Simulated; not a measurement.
# Σ3 (111) boundary in bcc W with S (substitutional): structure and resistance

Aim: the relaxed structure and the specific resistance of the Σ3 (111) boundary in bcc W with S (substitutional).

Program: an electronic-structure code. Level of theory: plane-wave DFT, PBE, PAW files; relaxation of a bicrystal slab with its lowest layers held; PAW set soft_1, in the first sound run; inputs show where later runs differ. Results are calculated unless marked as measured.

**1. Starting point**

The cell holds 21 atoms: 20 W and 1 S. Its edges and angles: a = 4.476 Å, b = 4.476 Å, c = 30.186 Å, α = 90.0°, β = 90.0°, γ = 120.0°. It derives from W. built on the (1 1 1) plane; 2 overlapping atoms removed and the grains opened by 0 Å. Vacuum lies along c.

**2. Relaxing the bicrystal**

The boundary is built by mirroring the lower grain in the boundary plane and removing any atoms that overlap; then the S is put in at the boundary. A thin bicrystal slab is relaxed first, with the lowest layers held and the upper grain free to shift and open.

File input.yaml:

```yaml
crystal:
  lattice:
    - [4.4757030822, 0.0, 0.0]
    - [-2.2378515411, 3.876072569, 0.0]
    - [0.0, 0.0, 30.185580386]
  atoms:
    - { symbol: W, position: [0.0, 1.0e-10, 0.1656420031] }
    - { symbol: W, position: [0.3333333334, 0.6666666667, 0.195908079] }
    - { symbol: W, position: [0.6666666667, 0.3333333334, 0.2261741548] }
    - { symbol: W, position: [0.0, 1.0e-10, 0.2564402307] }
    - { symbol: W, position: [0.3333333334, 0.6666666667, 0.2867063066] }
    - { symbol: W, position: [0.6666666667, 0.3333333334, 0.3169723824] }
    - { symbol: W, position: [0.0, 0.0, 0.3472384583] }
    - { symbol: W, position: [0.3333333333, 0.6666666667, 0.3775045342] }
    - { symbol: W, position: [0.6666666667, 0.3333333333, 0.40777061] }
    - { symbol: S, position: [0.0, 0.0, 0.4380366859] }
    - { symbol: W, position: [0.3333333333, 0.6666666667, 0.4985688376] }
    - { symbol: W, position: [0.0, 0.0, 0.5288349135] }
    - { symbol: W, position: [0.6666666667, 0.3333333334, 0.5591009894] }
    - { symbol: W, position: [0.3333333334, 0.6666666667, 0.5893670652] }
    - { symbol: W, position: [0.0, 1.0e-10, 0.6196331411] }
    - { symbol: W, position: [0.6666666667, 0.3333333334, 0.6498992169] }
    - { symbol: W, position: [0.3333333334, 0.6666666667, 0.6801652928] }
    - { symbol: W, position: [0.0, 1.0e-10, 0.7104313687] }
    - { symbol: W, position: [0.6666666667, 0.3333333334, 0.7406974445] }
    - { symbol: W, position: [0.3333333334, 0.6666666668, 0.7709635204] }
    - { symbol: W, position: [1.0e-10, 1.0e-10, 0.8012295963] }
kpoints:
  mp_grid: { grid: [6, 6, 1] }
hamiltonian:
  xc: pbe
  pseudopotentials: { kind: paw, paw: { folder: soft_1 } }
scf:
  occupations: { method: fermi_dirac, width: 0.1 }
relax:
  f_tol: 0.03
  max_steps: 80
  constraints: [{ sites: [0, 1, 2, 3] }]
```

Started as:

```
$ dft run input.yaml --threads 4 --pin off --max-ram 15360MiB --backend cpu --events-out ev --progress --plain --runs-dir out
```

Numbers of over 12 decimals in the logs are rounded to 6 here.

Output:

```text
Engine: dft, aarch64-unknown-linux-gnu
Pseudopotentials: kind: paw
Pseudopotential: W, paw, valence charge 14, recommended cutoff 420 eV (normal), soft_1/W.paw
Pseudopotential: S, paw, valence charge 6, recommended cutoff 420 eV (normal), soft_1/S.paw
Functional definition: PBE
  parameter kappa = 0.804
  parameter beta = 0.066725
  exchange = pbe_x(kappa = kappa, mu = beta*pi^2/3)
  correlation = pbe_c(beta = beta)
Crystal: 21 atoms, lattice volume = 523.664 Å³
Basis set: ecut = 420 eV, 10271 PW (Γ), exchange–correlation on 60×60×432 points (8 copies of the dense FFT grid, shifted against one another)
Bands: 172, of which v1, the nominal top of the filled ones, is band 143 counted from 1 (142 counted from 0)
Symmetry: 6 space group operations
Space group: P3m1 (ITA 156), of the structure as read, at distance tolerance 8.1e-5 Å
k-points: 7 of 36 (time reversal used)
Non-local potential: W, projectors of the file, l = 0: 3, l = 1: 2, l = 2: 2, l = 3: 1
Non-local potential: S, projectors of the file, l = 0: 2, l = 1: 2, l = 2: 1
PAW form: soft (Blöchl's): semilocal exchange-correlation on the pseudo side does not see the compensation charge
PAW one-centre angular grid: W, 590 points (default); XC on 64 Gauss nodes
PAW one-centre angular grid: S, 110 points (default); XC on 64 Gauss nodes
Initial density: superposition of atomic densities (neutral atoms: chi_scale 0, normalization atom)
Initial wavefunctions: pseudopotential atomic-orbital guess
Functional: x = pbe(κ = 0.804, μ = 0.219515), c = pbe(β = 0.066725)
SCF iter   1: F=—  HF=-208617.700596 eV  |F-HF|=—  |Δ(HF+E_count)|=         —  Δρ=5.71e-2  dr2=1.13e2  ethr=3.10e-3  ⟨swp⟩=8.9  Hψ=5461  notcnv=0
preconditioner: auto → LDOS  [metal: Δε(μ)=0.055 eV  Ē_g=5.153 eV  σ=0.100 eV  W_gap=0.14  n_scr=124 (ndim 8)  ℏωp=18.2 eV  f_vac=0.271  D(μ)=14.77/eV (n_scr^D=110)  β→1.0]
SCF iter   2: F=—  HF=-208614.344925 eV  |F-HF|=—  |Δ(HF+E_count)|=    3.36e0  Δρ=5.31e-2  dr2=1.45e2  ethr=3.10e-3  ⟨swp⟩=7.0  Hψ=3542  notcnv=0
SCF iter   3: F=—  HF=-208607.944583 eV  |F-HF|=—  |Δ(HF+E_count)|=    6.40e0  Δρ=1.34e-2  dr2=3.64e0  ethr=3.10e-3  ⟨swp⟩=5.9  Hψ=3034  notcnv=0  defer=2
SCF iter   4: F=—  HF=-208607.597471 eV  |F-HF|=—  |Δ(HF+E_count)|=   3.47e-1  Δρ=4.07e-3  dr2=2.19e-1  ethr=1.27e-3  ⟨swp⟩=4.7  Hψ=2076  notcnv=0  defer=1
SCF iter   5: F=—  HF=-208607.576004 eV  |F-HF|=—  |Δ(HF+E_count)|=   2.15e-2  Δρ=2.00e-3  dr2=6.79e-2  ethr=7.67e-5  ⟨swp⟩=2.7  Hψ=1926  notcnv=0
SCF iter   6: F=—  HF=-208607.573073 eV  |F-HF|=—  |Δ(HF+E_count)|=   2.93e-3  Δρ=5.55e-4  dr2=5.25e-3  ethr=2.37e-5  ⟨swp⟩=2.0  Hψ=1596  notcnv=0
SCF iter   7: F=—  HF=-208607.574331 eV  |F-HF|=—  |Δ(HF+E_count)|=   1.26e-3  Δρ=2.42e-4  dr2=1.25e-3  ethr=1.84e-6  ⟨swp⟩=2.7  Hψ=1721  notcnv=0
SCF iter   8: F=—  HF=-208607.574327 eV  |F-HF|=—  |Δ(HF+E_count)|=   3.91e-6  Δρ=1.05e-4  dr2=2.91e-4  ethr=4.37e-7  ⟨swp⟩=2.6  Hψ=1697  notcnv=0
SCF iter   9: F=—  HF=-208607.574314 eV  |F-HF|=—  |Δ(HF+E_count)|=   1.25e-5  Δρ=3.74e-5  dr2=2.46e-5  ethr=1.02e-7  ⟨swp⟩=2.4  Hψ=1622  notcnv=0
SCF iter  10: F=-208607.574314 eV  HF=-208607.574315 eV  |F-HF|=6.74e-7  |Δ(HF+E_count)|=   3.62e-7  Δρ=1.66e-5  dr2=3.07e-6  ethr=7.87e-9  ⟨swp⟩=5.0  Hψ=3549  notcnv=0
SCF 1 converged in 10 iterations: F = -208607.574314 eV  dr2 = 3.07e-6
  greatest PAW one-centre occupation: 0.999 electrons in one spin orbital (limit 2), on the W atom at site 19 (counted from 0), in its partial waves of l = 0
relax step   1: F+E_penalty+E_count = -208607.57431385 eV  Δ(F+E_penalty+E_count) = +0.000e0 eV  max|allowed force component| = 2.347e0 eV/Å  Δτ_max = 0.0000 Å  (10 SCF iters, dr2 threshold 2.25e-5 eV, accepted)
Initial density: handed on by an earlier stage of this run
Initial wavefunctions: those handed on with the density
iter 1 solved again at ethr=8.67e-4 eV; its pass at ethr=3.10e-3 eV (dr2=2.48e0 eV) is discarded
SCF iter   1: F=—  HF=-208608.342697 eV  |F-HF|=—  |Δ(HF+E_count)|=         —  Δρ=1.11e-2  dr2=2.55e0  ethr=8.67e-4  ⟨swp⟩=1.4  Hψ=4297  notcnv=0
preconditioner: auto → LDOS  [metal: Δε(μ)=0.059 eV  Ē_g=4.816 eV  σ=0.100 eV  W_gap=0.15  n_scr=124 (ndim 8)  ℏωp=18.2 eV  f_vac=0.281  D(μ)=13.60/eV (n_scr^D=98)  β→1.0]
SCF iter   2: F=—  HF=-208608.296938 eV  |F-HF|=—  |Δ(HF+E_count)|=   4.58e-2  Δρ=6.23e-3  dr2=8.35e-1  ethr=8.67e-4  ⟨swp⟩=4.1  Hψ=2184  notcnv=0
SCF iter   3: F=—  HF=-208608.189994 eV  |F-HF|=—  |Δ(HF+E_count)|=   1.07e-1  Δρ=2.25e-3  dr2=7.53e-2  ethr=2.92e-4  ⟨swp⟩=2.4  Hψ=2227  notcnv=0
SCF iter   4: F=—  HF=-208608.180146 eV  |F-HF|=—  |Δ(HF+E_count)|=   9.85e-3  Δρ=4.10e-4  dr2=2.02e-3  ethr=2.63e-5  ⟨swp⟩=3.0  Hψ=1981  notcnv=0
SCF iter   5: F=—  HF=-208608.180154 eV  |F-HF|=—  |Δ(HF+E_count)|=   8.31e-6  Δρ=1.51e-4  dr2=2.57e-4  ethr=7.06e-7  ⟨swp⟩=3.0  Hψ=2122  notcnv=0
SCF iter   6: F=-208608.180168 eV  HF=-208608.180209 eV  |F-HF|=4.13e-5  |Δ(HF+E_count)|=   5.46e-5  Δρ=7.11e-5  dr2=6.37e-5  ethr=3.50e-8  ⟨swp⟩=3.0  Hψ=4599  notcnv=0
SCF 2 converged in 6 iterations: F = -208608.180168 eV  dr2 = 6.37e-5
relax step   2: F+E_penalty+E_count = -208608.18016764 eV  Δ(F+E_penalty+E_count) = -6.059e-1 eV  max|allowed force component| = 1.006e0 eV/Å  Δτ_max = 0.1949 Å  (6 SCF iters, dr2 threshold 1.00e-4 eV, accepted)
SCF iter   1: F=—  HF=-208608.970669 eV  |F-HF|=—  |Δ(HF+E_count)|=         —  Δρ=1.87e-2  dr2=1.44e1  ethr=3.10e-3  ⟨swp⟩=5.6  Hψ=3267  notcnv=0
preconditioner: auto → LDOS  [metal: Δε(μ)=0.106 eV  Ē_g=4.842 eV  σ=0.100 eV  W_gap=0.26  n_scr=124 (ndim 8)  ℏωp=18.2 eV  f_vac=0.285  D(μ)=13.91/eV (n_scr^D=110)  β→1.0]
SCF iter   2: F=—  HF=-208608.705415 eV  |F-HF|=—  |Δ(HF+E_count)|=   2.65e-1  Δρ=7.54e-3  dr2=1.13e0  ethr=3.10e-3  ⟨swp⟩=2.1  Hψ=1533  notcnv=0
SCF iter   3: F=—  HF=-208608.615793 eV  |F-HF|=—  |Δ(HF+E_count)|=   8.96e-2  Δρ=3.72e-3  dr2=3.03e-1  ethr=3.96e-4  ⟨swp⟩=3.3  Hψ=1918  notcnv=0
SCF iter   4: F=—  HF=-208608.588081 eV  |F-HF|=—  |Δ(HF+E_count)|=   2.77e-2  Δρ=6.03e-4  dr2=4.80e-3  ethr=1.06e-4  ⟨swp⟩=2.0  Hψ=1648  notcnv=0
SCF iter   5: F=—  HF=-208608.587707 eV  |F-HF|=—  |Δ(HF+E_count)|=   3.75e-4  Δρ=2.60e-4  dr2=9.27e-4  ethr=1.68e-6  ⟨swp⟩=3.0  Hψ=2156  notcnv=0
SCF iter   6: F=—  HF=-208608.587671 eV  |F-HF|=—  |Δ(HF+E_count)|=   3.55e-5  Δρ=8.41e-5  dr2=1.02e-4  ethr=3.24e-7  ⟨swp⟩=2.0  Hψ=1761  notcnv=0
SCF iter   7: F=-208608.587672 eV  HF=-208608.587675 eV  |F-HF|=3.25e-6  |Δ(HF+E_count)|=   3.93e-6  Δρ=2.31e-5  dr2=5.88e-6  ethr=2.21e-8  ⟨swp⟩=3.1  Hψ=4606  notcnv=0
SCF 3 converged in 7 iterations: F = -208608.587672 eV  dr2 = 5.88e-6
relax step   3: F+E_penalty+E_count = -208608.58767195 eV  Δ(F+E_penalty+E_count) = -4.075e-1 eV  max|allowed force component| = 7.380e-1 eV/Å  Δτ_max = 0.1945 Å  (7 SCF iters, dr2 threshold 6.32e-5 eV, accepted)
[... from here on, the SCF cycles and remarks between the steps are left out ...]
relax step   4: F+E_penalty+E_count = -208608.81283530 eV  Δ(F+E_penalty+E_count) = -2.252e-1 eV  max|allowed force component| = 6.023e-1 eV/Å  Δτ_max = 0.1942 Å  (6 SCF iters, dr2 threshold 1.00e-4 eV, accepted)
relax step   5: F+E_penalty+E_count = -208609.06781188 eV  Δ(F+E_penalty+E_count) = -2.550e-1 eV  max|allowed force component| = 8.412e-1 eV/Å  Δτ_max = 0.1945 Å  (6 SCF iters, dr2 threshold 1.00e-4 eV, accepted)
relax step   6: F+E_penalty+E_count = -208609.34619400 eV  Δ(F+E_penalty+E_count) = -2.784e-1 eV  max|allowed force component| = 4.153e-1 eV/Å  Δτ_max = 0.1943 Å  (6 SCF iters, dr2 threshold 1.00e-4 eV, accepted)
relax step   7: F+E_penalty+E_count = -208609.57680863 eV  Δ(F+E_penalty+E_count) = -2.306e-1 eV  max|allowed force component| = 5.488e-1 eV/Å  Δτ_max = 0.1950 Å  (7 SCF iters, dr2 threshold 4.20e-5 eV, accepted)
relax step   8: F+E_penalty+E_count = -208609.69955031 eV  Δ(F+E_penalty+E_count) = -1.227e-1 eV  max|allowed force component| = 2.938e-1 eV/Å  Δτ_max = 0.2000 Å  (6 SCF iters, dr2 threshold 7.34e-5 eV, accepted)
relax step   9: F+E_penalty+E_count = -208609.71335545 eV  Δ(F+E_penalty+E_count) = -1.381e-2 eV  max|allowed force component| = 3.958e-1 eV/Å  Δτ_max = 0.1202 Å  (6 SCF iters, dr2 threshold 2.48e-5 eV, accepted)
relax step  10: F+E_penalty+E_count = -208609.72166293 eV  Δ(F+E_penalty+E_count) = -8.307e-3 eV  max|allowed force component| = 9.275e-2 eV/Å  Δτ_max = 0.0874 Å  (5 SCF iters, dr2 threshold 4.49e-5 eV, accepted)
relax step  11: F+E_penalty+E_count = -208609.71915687 eV  Δ(F+E_penalty+E_count) = +2.506e-3 eV  max|allowed force component| = 1.074e-1 eV/Å  Δτ_max = 0.1147 Å  (8 SCF iters, rejected (line search))
SCF iter   1: F=—  HF=-208609.726343 eV  |F-HF|=—  |Δ(HF+E_count)|=         —  Δρ=1.64e-3  dr2=2.54e-2  ethr=9.80e-5  ⟨swp⟩=3.9  Hψ=2378  notcnv=0
preconditioner: auto → LDOS  [metal: Δε(μ)=0.001 eV  Ē_g=5.015 eV  σ=0.100 eV  W_gap=0.00  n_scr=124 (ndim 8)  ℏωp=18.2 eV  f_vac=0.311  D(μ)=14.43/eV (n_scr^D=110)  β→1.0]
SCF iter   2: F=—  HF=-208609.723556 eV  |F-HF|=—  |Δ(HF+E_count)|=   2.79e-3  Δρ=6.95e-4  dr2=7.80e-3  ethr=8.88e-6  ⟨swp⟩=2.4  Hψ=1923  notcnv=0
SCF iter   3: F=—  HF=-208609.722542 eV  |F-HF|=—  |Δ(HF+E_count)|=   1.01e-3  Δρ=2.43e-4  dr2=7.05e-4  ethr=2.73e-6  ⟨swp⟩=3.0  Hψ=2153  notcnv=0
SCF iter   4: F=—  HF=-208609.722373 eV  |F-HF|=—  |Δ(HF+E_count)|=   1.69e-4  Δρ=6.04e-5  dr2=4.29e-5  ethr=2.46e-7  ⟨swp⟩=3.0  Hψ=2435  notcnv=0
SCF iter   5: F=—  HF=-208609.723496 eV  |F-HF|=—  |Δ(HF+E_count)|=   1.12e-3  Δρ=2.10e-5  dr2=4.43e-6  ethr=1.50e-8  ⟨swp⟩=2.3  Hψ=1911  notcnv=0
SCF iter   6: F=—  HF=-208609.723496 eV  |F-HF|=—  |Δ(HF+E_count)|=   2.50e-7  Δρ=6.32e-6  dr2=1.82e-7  ethr=1.55e-9  ⟨swp⟩=2.4  Hψ=1858  notcnv=0
SCF iter   7: F=-208609.723496 eV  HF=-208609.723496 eV  |F-HF|=1.39e-8  |Δ(HF+E_count)|=   8.29e-9  Δρ=2.58e-6  dr2=5.60e-8  ethr=3.50e-11  ⟨swp⟩=5.0  Hψ=4363  notcnv=0
SCF 12 converged in 7 iterations: F = -208609.723496 eV  dr2 = 5.60e-8
relax step  12: F+E_penalty+E_count = -208609.72349571 eV  Δ(F+E_penalty+E_count) = -1.833e-3 eV  max|allowed force component| = 2.739e-2 eV/Å  Δτ_max = 0.0362 Å  (7 SCF iters, accepted)
SCF converged after 7 iterations
Free energy (F): -208609.723496 eV
Harris-Foulkes:  -208609.723496 eV  (|F-HF|=1.39e-8)
Internal energy: -208609.243858 eV  (E = F + TS)
E sigma→0 (E₀):  -208609.483677 eV
Entropy (-TS):   -0.479638 eV (-22.840 meV/atom)
Fermi energy:    12.424972 eV
--- Per-component energies (eV) ---
  E_band       = -4423.220791
  E_kinetic    = 8527.863795
  E_local      = -286489.389192  (includes V_loc(G=0)·N_el)
  E_nonlocal   = -469.087041
  E_hartree    = 140980.008346
  E_xc         = -5431.130532
  E_vxc        = -4694.111479  (∫ρ·V_xc dr)
  E_paw        = -172165.004067  (= ΣΔE_a)
  E_vpaw       = -3258.606050  (= ΣTr[D̂ρ^β])
  E_aug_tail   = 0.002966  (compensation charges beyond the density's cutoff)
  E_ewald      = 106437.491867
  E_smearing   = -0.479638  (= −TS)
  E_closure    = -0.000000  (closes the sum)
  Σ components = -208609.723496   (vs F -208609.723496, Δ=0.00e0)
--- Forces (eV/Å), atoms counted from 1 ---
  atom   1  W      0.00000000     0.00000000     2.49136647
  atom   2  W      0.00000000    -0.00000000    -0.02906747
  atom   3  W     -0.00000000    -0.00000000    -1.27876971
  atom   4  W     -0.00000000    -0.00000000    -1.16938112
  atom   5  W      0.00000000    -0.00000000    -0.01460093
  atom   6  W     -0.00000000     0.00000000    -0.01799653
  atom   7  W     -0.00000000    -0.00000000     0.02739151
  atom   8  W     -0.00000000    -0.00000000     0.01929841
  atom   9  W      0.00000000     0.00000000     0.00136851
  atom  10  S      0.00000000     0.00000000    -0.01775886
  atom  11  W     -0.00000000    -0.00000000    -0.00270807
  atom  12  W     -0.00000000     0.00000000    -0.00209914
  atom  13  W      0.00000000     0.00000000    -0.00965874
  atom  14  W      0.00000000     0.00000000    -0.01081937
  atom  15  W     -0.00000000    -0.00000000     0.00900006
  atom  16  W     -0.00000000     0.00000000    -0.00480664
  atom  17  W      0.00000000    -0.00000000     0.00190856
  atom  18  W      0.00000000     0.00000000     0.00118854
  atom  19  W     -0.00000000    -0.00000000    -0.00202465
  atom  20  W      0.00000000    -0.00000000     0.01168860
  atom  21  W      0.00000000     0.00000000    -0.00348538
  max |Σ_I F_I| component: 3.41e-5 eV/Å
--- Relaxed structure (12 steps of the walk, 11 accepted, 0 SCFs on fresh bases) ---
  F+E_penalty+E_count = -208609.72349571 eV   max|allowed force component| = 2.739e-2 eV/Å
  atoms:
    - { symbol: W, position: [8.569479121237499e-19, -3.622432035228994e-18, 0.165642] }
    - { symbol: W, position: [0.333333, 0.666667, 0.195908] }
    - { symbol: W, position: [0.666667, 0.333333, 0.226174] }
    - { symbol: W, position: [8.569479121237499e-19, -3.622432035228994e-18, 0.256440] }
    - { symbol: W, position: [0.333333, 0.666667, 0.286397] }
    - { symbol: W, position: [0.666667, 0.333333, 0.319471] }
    - { symbol: W, position: [-5.431529459244992e-18, 0, 0.347130] }
    - { symbol: W, position: [0.333333, 0.666667, 0.378249] }
    - { symbol: W, position: [0.666667, 0.333333, 0.420393] }
    - { symbol: S, position: [-2.2437974629828128e-17, 0, 0.422665] }
    - { symbol: W, position: [0.333333, 0.666667, 0.466923] }
    - { symbol: W, position: [-3.955197858455238e-17, 0, 0.498103] }
    - { symbol: W, position: [0.666667, 0.333333, 0.525676] }
    - { symbol: W, position: [0.333333, 0.666667, 0.557637] }
    - { symbol: W, position: [-3.339663124273117e-17, -3.622432035228998e-18, 0.588890] }
    - { symbol: W, position: [0.666667, 0.333333, 0.618977] }
    - { symbol: W, position: [0.333333, 0.666667, 0.650435] }
    - { symbol: W, position: [-3.332472554320288e-17, -3.6224320352289964e-18, 0.679753] }
    - { symbol: W, position: [0.666667, 0.333333, 0.715148] }
    - { symbol: W, position: [0.333333, 0.666667, 0.738966] }
    - { symbol: W, position: [-4.6874267857086967e-17, 2.0583460386909638e-18, 0.763341] }
```

It took 3.5 min on 4 threads of Arm Neoverse V1, shared host; peak memory 1.9 GiB.

The steps of the relaxation:

```tsv
step	energy less that of the first step (eV)	largest force component (eV/Å)
1	0.0000	2.3472
2	-0.6059	1.0058
3	-1.0134	0.7380
4	-1.2385	0.6023
5	-1.4935	0.8412
6	-1.7719	0.4153
7	-2.0025	0.5488
8	-2.1252	0.2938
9	-2.1390	0.3958
10	-2.1473	0.0927
11	-2.1448	0.1074
12	-2.1492	0.0274
```

Relaxation step 11 was tried and not accepted.

The run keeps the 6 symmetry operations that it works with, so distortions that break them were not tested.

The atoms that moved most (Å):

```tsv
atom	dx	dy	dz	length
W21	0.000	0.000	-1.144	1.144
W13	0.000	0.000	-1.009	1.009
W20	0.000	0.000	-0.966	0.966
W14	0.000	0.000	-0.958	0.958
W11	0.000	0.000	-0.955	0.955
W16	0.000	0.000	-0.933	0.933
W15	0.000	0.000	-0.928	0.928
W12	0.000	0.000	-0.928	0.928
```

The relaxed structure:

```cif
data_structure
_symmetry_space_group_name_H-M 'P 1'
_symmetry_Int_Tables_number 1
_cell_length_a 4.4757
_cell_length_b 4.4757
_cell_length_c 30.1856
_cell_angle_alpha 90.000
_cell_angle_beta 90.000
_cell_angle_gamma 120.000
_cell_volume 523.66
loop_
_atom_site_label
_atom_site_type_symbol
_atom_site_fract_x
_atom_site_fract_y
_atom_site_fract_z
_atom_site_occupancy
W1 W 0.00000 0.00000 0.16564 1
W2 W 0.33333 0.66667 0.19591 1
W3 W 0.66667 0.33333 0.22617 1
W4 W 0.00000 0.00000 0.25644 1
W5 W 0.33333 0.66667 0.28640 1
W6 W 0.66667 0.33333 0.31947 1
W7 W 0.00000 0.00000 0.34713 1
W8 W 0.33333 0.66667 0.37825 1
W9 W 0.66667 0.33333 0.42039 1
S10 S 0.00000 0.00000 0.42267 1
W11 W 0.33333 0.66667 0.46692 1
W12 W 0.00000 0.00000 0.49810 1
W13 W 0.66667 0.33333 0.52568 1
W14 W 0.33333 0.66667 0.55764 1
W15 W 0.00000 0.00000 0.58889 1
W16 W 0.66667 0.33333 0.61898 1
W17 W 0.33333 0.66667 0.65044 1
W18 W 0.00000 0.00000 0.67975 1
W19 W 0.66667 0.33333 0.71515 1
W20 W 0.33333 0.66667 0.73897 1
W21 W 0.00000 0.00000 0.76334 1
```

Numbers from this step:

| Property | Result |
| --- | --- |
| free energy | -208609.7235 eV |
| energy at zero smearing | -208609.4837 eV |
| Fermi energy | 12.42 eV |

The largest force component on a free atom ends at 0.027 eV/Å, under the tolerance of 0.03, after 12 steps.

(Part 1 of 2 ends here.)

[Logs are printed without paths, hosts, clocks, repeated set-up lines and the standing remarks that a program may print on its own settings, such as how far it seeks lower states.]

[Hosts, paths, dates, database ids (printed as entryN), source tags and the programs' standing remarks are cut or masked in the printed files.]
